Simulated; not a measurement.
# Levels of theory for the phonons of BiB (built on the sites of a database entry of InAs)

Aim: how much do the phonons of BiB (built on the sites of a database entry of InAs) hang on the functional and the potentials, and what does each cost?

Program: an electronic-structure code. Level of theory: DFT PBEsol, scalar-relativistic, plane waves, PAW, in the first sound run; inputs show where later runs differ. Results are calculated unless marked as measured.

Most raw output is cut from this account.

The structure was built from a prototype and need not be the compound's stable phase.

In doubt: the program warns that the response may not be converged on this k-mesh (steps 5, 7), which bears on the force constants and all frequencies.

**1. The structure**

It takes space group F-43m (No. 216, cubic). Conventional cell: a = 5.767 Å, b = 5.767 Å, c = 5.767 Å, α = 90.00°, β = 90.00°, γ = 90.00°. Nearest to B lie 4 Bi at 2.50 Å. Nearest to Bi lie 4 B at 2.50 Å. Farther neighbours are not listed.

**2. Rough relaxation**

A rough relaxation comes first, because large forces or stress need no tight tolerances yet.

input.yaml reads:

```yaml
crystal:
  lattice:
    - [0.0, 2.88366, 2.88366]
    - [2.88366, 0.0, 2.88366]
    - [2.88366, 2.88366, 0.0]
  atoms:
    - { symbol: B, position: [0.0, 0.0, 0.0] }
    - { symbol: Bi, position: [0.25, 0.25, 0.25] }
kpoints:
  mp_grid: { grid: [6, 6, 6] }
hamiltonian:
  xc: pbesol
scf:
  occupations: { method: gaussian, width: 0.1 }
output:
  forces: true
  stress: true
  eigenvalues: true
relax:
  adjacent_minimum: "off"
  f_tol: 0.05
  max_steps: 80
  cell: { stress_tol: 0.5 }
```

On the command line:

```sh
> dft run input.yaml --threads 8 --pin off --max-ram 14336MiB --backend cpu --events-out ev --progress --plain --runs-dir out
```

It took 1.4 s on 8 threads of Arm Neoverse V2, shared host; peak memory 0.35 GiB.

The steps of the relaxation:

| step | energy less that of the first step (eV) | largest force component (eV/Å) | pressure (GPa) | volume (Å³) |
| --- | --- | --- | --- | --- |
| 1 | 0.0000 | 0.0000 | -9.13 | 47.96 |
| 2 | -0.2466 | 0.0000 | -1.46 | 41.28 |
| 3 | -0.2499 | 0.0000 | 0.65 | 40.21 |
| 4 | -0.2504 | 0.0000 | -0.02 | 40.53 |
| 5* | -0.2484 | 0.0000 | -0.05 | 40.53 |

Relaxation steps marked * repeat the geometry before them on a plane-wave basis chosen anew for their cell, so energy and pressure can jump there.

The run keeps the 24 symmetry operations that it works with, so distortions that break them were not tested.

| conventional cell, symmetrised | before | after | change |
| --- | --- | --- | --- |
| a (Å) | 5.767 | 5.453 | -5.5 % |
| b (Å) | 5.767 | 5.453 | -5.5 % |
| c (Å) | 5.767 | 5.453 | -5.5 % |
| volume (Å³/atom) | 23.98 | 20.27 | -15.5 % |

Final coordinates:

```xyz
2
Lattice="0.0000 2.7265 2.7265 2.7265 0.0000 2.7265 2.7265 2.7265 0.0000" Properties=species:S:1:pos:R:3 pbc="T T T"
B     0.0000    0.0000    0.0000
Bi    1.3632    1.3632    1.3632
```

Numbers from this step:

* pressure: -0.05275 GPa
* volume per atom: 20.27 Å³
* gap on the k-mesh: 0.4567 eV
* direct gap on mesh: 0.4567 eV

In this step the volume went from 23.98 to 20.27 Å³/atom.

**3. Bringing the structure to rest**

The cell and atoms are relaxed, since residual forces and stress would shift the frequencies.

input.yaml reads:

```yaml
crystal:
  lattice:
    - [0.0, 2.7264580998, 2.7264580998]
    - [2.7264580998, 0.0, 2.7264580998]
    - [2.7264580998, 2.7264580998, 0.0]
  atoms:
    - { symbol: B, position: [0.0, 0.0, 0.0] }
    - { symbol: Bi, position: [0.25, 0.25, 0.25] }
kpoints:
  mp_grid: { grid: [10, 10, 10] }
hamiltonian:
  xc: pbesol
scf:
  occupations: { method: gaussian, width: 0.02 }
output:
  forces: true
  stress: true
  eigenvalues: true
  write_density: true
  write_potential: true
  elf: true
  volumetric_format: npy
relax:
  adjacent_minimum: "off"
  f_tol: 0.005
  max_steps: 80
  cell: { stress_tol: 0.05 }
```

It took 1.9 s on 8 threads; peak memory 0.38 GiB; 12 s of CPU time.

Little changed from the start: no atom moved by 0.005 Å and no cell edge by 0.1 %.

This step gave:

```yaml
pressure: 3.92e-4 GPa
gap_on_the_k_mesh: 0.4455 eV
volume_per_atom: 20.30 Å³
direct_gap_on_mesh: 0.4455 eV
```

Electrostatic potential energy in the ac plane of a cell with a along [110], b along [-110] and c along [001] of the cube at fractional y = 0.000, with atoms of B and Bi within 0.2 Å of it. With pseudopotentials it is smooth inside the atoms' cores, unlike the true potential.

Ten even steps from '_' (-83 eV) to '@' (14 eV), each cell a mean:
```
--**%%@@%%%%%%@@@@##==--**%%@@%%%%%%@@@@##==
##%%@@%%**==++##%%%%####%%@@%%**==++##%%%%##
@@@@%%**::__..==%%@@@@@@@@%%**::__..==%%@@@@
@@@@%%++______::##@@@@@@@@%%++______::##@@@@
@@@@%%**::____==%%@@@@@@@@%%**::____==%%@@@@
@@@@@@%%**==++##%%@@@@@@@@@@%%**==++##%%@@@@
@@@@@@@@%%%%%%@@@@@@@@@@@@@@@@%%%%%%@@@@@@@@
@@@@@@@@@@@@@@@@@@@@@@@@@@@@@@@@@@@@@@@@@@@@
@@@@@@@@@@@@@@@@@@@@@@@@@@@@@@@@@@@@@@@@@@@@
@@@@@@@@@@@@@@@@@@@@@@@@@@@@@@@@@@@@@@@@@@@@
@@@@@@@@@@@@@@@@@@@@@@@@@@@@@@@@@@@@@@@@@@@@
@@@@@@@@@@@@@@@@@@@@@@@@@@@@@@@@@@@@@@@@@@@@
%%@@@@@@@@@@@@@@@@@@@@%%@@@@@@@@@@@@@@@@@@@@
++##@@@@@@@@@@@@@@%%**++##@@@@@@@@@@@@@@%%**
::++%%@@@@@@@@@@@@##--::++%%@@@@@@@@@@@@##--
```
Columns run along a (7.7 Å; values clipped at the 3rd and 97th percentile), rows up along c (5.5 Å), edges of the conventional cell, whose origin can differ from the input's. Atoms in or near the plane, at fractional coordinates: B at (0.50, 0.00), B at (0.00, 0.00), Bi at (0.75, 0.75), Bi at (0.25, 0.75).

Valence density in the ac plane of a cell with a along [110], b along [-110] and c along [001] of the cube at fractional y = 0.000, with atoms of B and Bi within 0.2 Å of it. It is the smooth field of the valence electrons, not physical close to the nuclei.

Ten steps, logarithmic in the rise over the least value, from '_' (0.0 e/Å³) to '@' (7.6 e/Å³), each cell a mean:
```
======--======--============--======--======
======++**####++============++**####++======
----==**%%@@@@##++--------==**%%@@@@##++----
::::==##@@@@@@%%++--::::::==##@@@@@@%%++--::
..::--**%%@@@@##==::....::--**%%@@@@##==::..
__..::==**####++--..____..::==**####++--..__
____..::--====--::..______..::--====--::..__
______....::::....__________....::::....____
____________________________________________
____________________________________________
....______________........______________....
::::..__________....::::::..__________....::
----::..________..::------::..________..::--
====--::..__....::--======--::..__....::--==
--====--::::::::--====--====--::::::::--====
```
Columns run along a (7.7 Å), rows up along c (5.5 Å), edges of the conventional cell, whose origin can differ from the input's. Atoms in or near the plane, at fractional coordinates: B at (0.50, 0.00), B at (0.00, 0.00), Bi at (0.75, 0.75), Bi at (0.25, 0.75).

ELF in the ac plane of a cell with a along [110], b along [-110] and c along [001] of the cube at fractional y = 0.000, with atoms of B and Bi within 0.2 Å of it. It is the smooth field of the valence electrons, not physical close to the nuclei.

Ten even steps from '_' (0.02) to '@' (0.78), each cell a mean:
```
..##@@##++====**@@@@--..##@@##++====**@@@@--
##@@@@**======++##@@%%##@@@@**======++##@@%%
%%%%**==::....==++##%%%%%%**==::....==++##%%
==++++==......--++++++==++++==......--++++++
::--==++::....==++==::::--==++::....==++==::
__::==++++====++==--..__::==++++====++==--..
____::==========--..______::==========--..__
______::------::..__________::------::..____
________......________________......________
..____________________..____________________
::::..____________..::::::..____________..::
**++--..________::==****++--..________::==**
%%##++::______..==**%%%%##++::______..==**%%
==****==::....--**##++==****==::....--**##++
__==%%##==--==++%%**..__==%%##==--==++%%**..
```
Columns run along a (7.7 Å), rows up along c (5.5 Å), edges of the conventional cell, whose origin can differ from the input's. Atoms in or near the plane, at fractional coordinates: B at (0.50, 0.00), B at (0.00, 0.00), Bi at (0.75, 0.75), Bi at (0.25, 0.75).

In this step the volume went from 20.27 to 20.30 Å³/atom.

**4. Relaxing to small forces for the phonons**

Phonons need a cell at rest on their own settings, so the relaxation is repeated with tight tolerances on forces and stress, using the mesh and the filling of the phonon run that follows.

input.yaml reads:

```yaml
crystal:
  lattice:
    - [0.0, 2.7277931519, 2.7277931519]
    - [2.7277931519, 0.0, 2.7277931519]
    - [2.7277931519, 2.7277931519, 0.0]
  atoms:
    - { symbol: B, position: [0.0, 0.0, 0.0] }
    - { symbol: Bi, position: [0.25, 0.25, 0.25] }
kpoints:
  mp_grid: { grid: [12, 12, 12] }
hamiltonian:
  xc: pbesol
scf:
  occupations: { method: fixed }
output:
  forces: true
  stress: true
  eigenvalues: true
relax:
  adjacent_minimum: "off"
  f_tol: 0.001
  max_steps: 60
  cell: { stress_tol: 0.01 }
```

Wall time 2.5 s (8 threads); peak memory 0.4 GiB; 16 s of CPU time.

Little changed from the start: no atom moved by 0.005 Å and no cell edge by 0.1 %.

Numbers from this step:

| Item | Value |
| --- | --- |
| pressure | 1.04e-4 GPa |
| gap on the k-mesh | 0.4434 eV |
| direct gap on mesh | 0.4434 eV |

The forces vanish by symmetry and the pressure is 0.000 GPa, within the tolerances set. The cell now holds 20.30 Å³/atom.

**5. Phonons at this level, cutoff 420 eV, level PBEsol, PAW**

Phonons at the base level, against which the other rungs are read.

input.yaml reads:

```yaml
crystal:
  lattice:
    - [0.0, 2.7280558841, 2.7280558841]
    - [2.7280558841, 0.0, 2.7280558841]
    - [2.7280558841, 2.7280558841, 0.0]
  atoms:
    - { symbol: B, position: [0.0, 0.0, 0.0] }
    - { symbol: Bi, position: [0.25, 0.25, 0.25] }
kpoints:
  mp_grid: { grid: [12, 12, 12] }
hamiltonian:
  xc: pbesol
scf:
  occupations: { method: fixed }
output:
  eigenvalues: true
phonons:
  method: dfpt
  dielectric: true
  rigid_motions: translations
  qmesh: [2, 2, 2]
  temperatures: { t_max: 1000, t_step: 50 }
  qpath:
    path:
      - [[0.0, 0.0, 0.0], [-0.5, -0.5, 0.0], [-0.375, -0.375, 0.25]]
      - [[-0.375, 0.0, 0.375], [0.0, 0.0, 0.0], [0.0, 0.0, 0.5], [-0.5, -0.25, 0.25], [-0.5, -0.5, 0.0]]
    npoints: 10
```

Run time: 29 s. Hardware: 8 threads; peak memory 1.1 GiB.

This step gave:

| Quantity | Value |
| --- | --- |
| sum-rule residual before enforcement | 2.17e-4 eV/Å² |
| miss of the charge sum rule | 8.19e-4 e |
| estimated error of the dielectric tensor | 0.05312 |
| estimated error of the Born charges | 0.01628 e |
| lowest frequency on the path | 0 cm⁻¹ |
| point group | -43m |
| highest frequency on the path or at a solved wavevector | 565 cm⁻¹ |
| mean frequency | 309.9 cm⁻¹ |
| Debye temperature (second moment) | 702 K |
| logarithmic mean frequency | 214.9 cm⁻¹ |
| highest optical mode at the zone centre (no LO-TO term) | 530.1 cm⁻¹ |
| lowest optical zone-centre mode | 530.1 cm⁻¹ |
| mean high-frequency dielectric constant | 17.56 |
| largest Born charge (third of the trace) | -1.184 e |
| mean static dielectric constant | 18.15 |
| top of the zone-centre spectrum with the field | 538.9 cm⁻¹ |

Without the LO-TO term. Patterns of degenerate modes are one choice out of their space. Modes at Γ, with each element's share of the kinetic energy:

| mode | frequency (cm⁻¹) | symmetry | B % | Bi % |
| --- | --- | --- | --- | --- |
| 1 | 0.0 | acoustic | 5 | 95 |
| 2 | 0.0 | acoustic | 5 | 95 |
| 3 | 0.0 | acoustic | 5 | 95 |
| 4 | 530.1 | T2 | 95 | 5 |
| 5 | 530.1 | T2 | 95 | 5 |
| 6 | 530.1 | T2 | 95 | 5 |

Displacements in mode 5 (530.1 cm⁻¹), the largest set to 1:
```
B1  -0.34  1.00 -0.65
Bi2  0.02 -0.05  0.03
```

Interpolated from a 2×2×2 q mesh, rough between the solved points, with the LO-TO term (at Γ the limit along the path; where Γ stands inside the path, tables give the limit on arrival). Phonon branches along the path, in cm⁻¹:

| point | branch 1 | branch 2 | branch 3 | branch 4 | branch 5 | branch 6 |
| --- | --- | --- | --- | --- | --- | --- |
| Γ | 0 | 0 | 0 | 530 | 530 | 539 |
| halfway | 57 | 57 | 110 | 515 | 515 | 554 |
| X | 84 | 84 | 157 | 495 | 495 | 565 |
| halfway | 83 | 95 | 154 | 496 | 499 | 560 |
| U | 78 | 114 | 146 | 501 | 511 | 549 |
| jump to K | 78 | 114 | 146 | 501 | 511 | 549 |
| halfway | 47 | 75 | 114 | 522 | 522 | 543 |
| Γ | 0 | 0 | 0 | 530 | 530 | 539 |
| halfway | 42 | 42 | 106 | 524 | 524 | 544 |
| L | 61 | 61 | 154 | 517 | 517 | 549 |
| halfway | 72 | 99 | 147 | 508 | 524 | 539 |
| W | 96 | 113 | 142 | 496 | 529 | 535 |
| halfway | 90 | 97 | 151 | 496 | 506 | 556 |
| X | 84 | 84 | 157 | 495 | 495 | 565 |

Optical modes at the zone centre, without and with the macroscopic field of the longitudinal modes; each column is sorted by frequency, so a row need not hold one and the same mode. Modes with and without the field, by row:

| rank among optical modes | no field (cm⁻¹) | q along (1, 0, 0) (cm⁻¹) |
| --- | --- | --- |
| 1 | 530.1 | 530.1 |
| 2 | 530.1 | 530.1 |
| 3 | 530.1 | 538.9 |

High-frequency dielectric tensor:

```
17.56  0.00  0.00
 0.00 17.56  0.00
 0.00  0.00 17.56
```

Born charge (rows field, columns displacement) (e), principal values of the symmetric part by kind of site:

| atom | atoms with these values | low | middle | high | mean |
| --- | --- | --- | --- | --- | --- |
| B1 | 1 | -1.18 | -1.18 | -1.18 | -1.18 |
| Bi2 | 1 | 1.18 | 1.18 | 1.18 | 1.18 |

In full for Bi2:

```
1.18 0.00 0.00
0.00 1.18 0.00
0.00 0.00 1.18
```

Transverse modes. Infrared lines, with heights relative to the strongest:

| position (cm⁻¹) | label | relative intensity |
| --- | --- | --- |
| 530 | T2 | 100 |

Acoustic zeros apart, the lowest mode solved is real, 61.1 cm⁻¹.

The log warns of the k mesh: “the force constants stand on the 12×12×12 k-mesh, whose period is 9.18 times the interband length at k = (0.0000, 0.0000, 0.0000), direct gap 0.443 eV, under 14: take them and everything formed from them as unconverged”.

**6. Relaxation at the next level, cutoff 420 eV, level LDA, PAW**

LDA is the simplest rung. It overbinds, so a smaller cell is to be expected. The cell is relaxed at this level first, starting from the base cell; the level goes from PBEsol, PAW to LDA, PAW.

This step: DFT LDA, scalar-relativistic, plane waves, PAW.

input.yaml, the sections that differ from step 5:

```yaml
hamiltonian:
  xc: lda
output:
  forces: true
  stress: true
  eigenvalues: true
relax:
  adjacent_minimum: "off"
  f_tol: 0.001
  max_steps: 60
  cell: { stress_tol: 0.01 }
# crystal, kpoints, scf: as in step 5
# phonons: removed
```

Elapsed: 3 s, on 8 threads; peak memory 0.4 GiB; 19 s of CPU time.

Step by step:

| step | energy less that of the first step (eV) | largest force component (eV/Å) | pressure (GPa) | volume (Å³) |
| --- | --- | --- | --- | --- |
| 1 | 0.0000 | 0.0000 | -2.03 | 40.61 |
| 2 | -0.0057 | 0.0000 | 1.03 | 39.16 |
| 3 | -0.0069 | 0.0000 | -0.04 | 39.64 |
| 4 | -0.0069 | 0.0000 | 0.00 | 39.62 |
| 5* | -0.0065 | 0.0000 | -0.01 | 39.62 |

Relaxation steps marked * repeat the geometry before them on a plane-wave basis chosen anew for their cell, so energy and pressure can jump there.

Forces are held to the 24 operations that the run works with; a distortion that breaks them can't arise in this run.

| conventional cell, symmetrised | before | after | change |
| --- | --- | --- | --- |
| a (Å) | 5.456 | 5.411 | -0.8 % |
| b (Å) | 5.456 | 5.411 | -0.8 % |
| c (Å) | 5.456 | 5.411 | -0.8 % |
| volume (Å³/atom) | 20.30 | 19.81 | -2.4 % |

The relaxed structure:

```
B Bi
1.0
     0.00000    2.70570    2.70570
     2.70570    0.00000    2.70570
     2.70570    2.70570    0.00000
B Bi
1 1
Cartesian
  0.0000 0.0000 0.0000
  1.3528 1.3528 1.3528
```

Numbers from this step:

- pressure: -0.009234 GPa
- gap on the k-mesh: 0.5829 eV
- volume per atom: 19.81 Å³
- direct gap on mesh: 0.6606 eV

The volume is 19.81 Å³/atom, -2.4 % against the base level.

**7. Phonons at this level, cutoff 420 eV, level LDA, PAW**

Phonons at this level's own cell.

input.yaml reads:

```yaml
crystal:
  lattice:
    - [0.0, 2.7056967715, 2.7056967715]
    - [2.7056967715, 0.0, 2.7056967715]
    - [2.7056967715, 2.7056967715, 0.0]
  atoms:
    - { symbol: B, position: [0.0, 0.0, 0.0] }
    - { symbol: Bi, position: [0.25, 0.25, 0.25] }
kpoints:
  mp_grid: { grid: [12, 12, 12] }
hamiltonian:
  xc: lda
scf:
  occupations: { method: fixed }
output:
  eigenvalues: true
phonons:
  method: dfpt
  dielectric: true
  rigid_motions: translations
  qmesh: [2, 2, 2]
  temperatures: { t_max: 1000, t_step: 50 }
  qpath:
    path:
      - [[0.0, 0.0, 0.0], [-0.5, -0.5, 0.0], [-0.375, -0.375, 0.25]]
      - [[-0.375, 0.0, 0.375], [0.0, 0.0, 0.0], [0.0, 0.0, 0.5], [-0.5, -0.25, 0.25], [-0.5, -0.5, 0.0]]
    npoints: 10
```

Elapsed: 29 s, on 8 threads; peak memory 1.1 GiB.

Without the LO-TO term. Patterns of degenerate modes are one choice out of their space. The modes at Γ (shares of kinetic energy by element, %):

| mode | frequency (cm⁻¹) | symmetry | B % | Bi % |
| --- | --- | --- | --- | --- |
| 1 | 0.0 | acoustic | 5 | 95 |
| 2 | 0.0 | acoustic | 5 | 95 |
| 3 | 0.0 | acoustic | 5 | 95 |
| 4 | 538.8 | T2 | 95 | 5 |
| 5 | 538.8 | T2 | 95 | 5 |
| 6 | 538.8 | T2 | 95 | 5 |

The highest optical mode at the zone centre (no LO-TO term) is 538.8 cm⁻¹, +8.7 cm⁻¹ against the base run, at a volume -2.4 % from the base. Acoustic zeros apart, the lowest mode solved is real, 62.5 cm⁻¹.

The log warns of the k mesh: “the force constants stand on the 12×12×12 k-mesh, whose period is 9.72 times the interband length at k = (0.0000, 0.0000, 0.0000), direct gap 0.661 eV, under 14: take them and everything formed from them as unconverged”.

**8. Relaxation at the next level, cutoff 420 eV, level PBE, PAW**

PBE is the common GGA; it tends to give cells a little large. The cell is relaxed at this level first, starting from the base cell; the level goes from PBEsol, PAW to PBE, PAW.

This step: DFT PBE, scalar-relativistic, plane waves, PAW.

input.yaml reads:

```yaml
crystal:
  lattice:
    - [0.0, 2.7280558841, 2.7280558841]
    - [2.7280558841, 0.0, 2.7280558841]
    - [2.7280558841, 2.7280558841, 0.0]
  atoms:
    - { symbol: B, position: [0.0, 0.0, 0.0] }
    - { symbol: Bi, position: [0.25, 0.25, 0.25] }
kpoints:
  mp_grid: { grid: [12, 12, 12] }
hamiltonian:
  xc: pbe
scf:
  occupations: { method: fixed }
output:
  forces: true
  stress: true
  eigenvalues: true
relax:
  adjacent_minimum: "off"
  f_tol: 0.001
  max_steps: 60
  cell: { stress_tol: 0.01 }
```

The job ended after 3.1 s (8 threads; peak memory 0.41 GiB; 21 s of CPU time).

The steps of the relaxation:

| step | energy less that of the first step (eV) | largest force component (eV/Å) | pressure (GPa) | volume (Å³) |
| --- | --- | --- | --- | --- |
| 1 | 0.0000 | 0.0000 | 2.89 | 40.61 |
| 2 | -0.0100 | 0.0000 | -1.03 | 42.72 |
| 3 | -0.0123 | 0.0000 | -0.07 | 42.14 |
| 4 | -0.0123 | 0.0000 | 0.00 | 42.11 |
| 5* | -0.0131 | 0.0000 | 0.01 | 42.11 |

Relaxation steps marked * repeat the geometry before them on a plane-wave basis chosen anew for their cell, so energy and pressure can jump there.

Forces are held to the 24 operations that the run works with; a distortion that breaks them can't arise in this run.

| conventional cell, symmetrised | before | after | change |
| --- | --- | --- | --- |
| a (Å) | 5.456 | 5.523 | +1.2 % |
| b (Å) | 5.456 | 5.523 | +1.2 % |
| c (Å) | 5.456 | 5.523 | +1.2 % |
| volume (Å³/atom) | 20.30 | 21.05 | +3.7 % |

The relaxed structure:

```xyz
2
Lattice="0.0000 2.7613 2.7613 2.7613 0.0000 2.7613 2.7613 2.7613 0.0000" Properties=species:S:1:pos:R:3 pbc="T T T"
B     0.0000    0.0000    0.0000
Bi    1.3806    1.3806    1.3806
```

The volume is 21.05 Å³/atom, +3.7 % against the base level.

**9. Phonons at this level, cutoff 420 eV, level PBE, PAW**

input.yaml reads:

```yaml
crystal:
  lattice:
    - [0.0, 2.7612546065, 2.7612546065]
    - [2.7612546065, 0.0, 2.7612546065]
    - [2.7612546065, 2.7612546065, 0.0]
  atoms:
    - { symbol: B, position: [0.0, 0.0, 0.0] }
    - { symbol: Bi, position: [0.25, 0.25, 0.25] }
kpoints:
  mp_grid: { grid: [12, 12, 12] }
hamiltonian:
  xc: pbe
scf:
  occupations: { method: fixed }
output:
  eigenvalues: true
phonons:
  method: dfpt
  qmesh: [2, 2, 2]
  temperatures: { t_max: 1000, t_step: 50 }
  qpath:
    path:
      - [[0.0, 0.0, 0.0], [-0.5, -0.5, 0.0], [-0.375, -0.375, 0.25]]
      - [[-0.375, 0.0, 0.375], [0.0, 0.0, 0.0], [0.0, 0.0, 0.5], [-0.5, -0.25, 0.25], [-0.5, -0.5, 0.0]]
    npoints: 10
```

Elapsed: 30 s, on 8 threads; peak memory 1.1 GiB; 3.5 min of CPU time.

The highest optical mode at the zone centre (no LO-TO term) is 515.0 cm⁻¹, -15.1 cm⁻¹ against the base run, at a volume +3.7 % from the base. Acoustic zeros apart, the lowest mode solved is real, 61.7 cm⁻¹.

[end of part 1 of 2]

[Logs are printed without paths, hosts, clocks, repeated set-up lines and the standing remarks that a program may print on its own settings, such as how far it seeks lower states.]

[Hosts, paths, dates, database ids (printed as entryN), source tags and the programs' standing remarks are cut or masked in the printed files.]
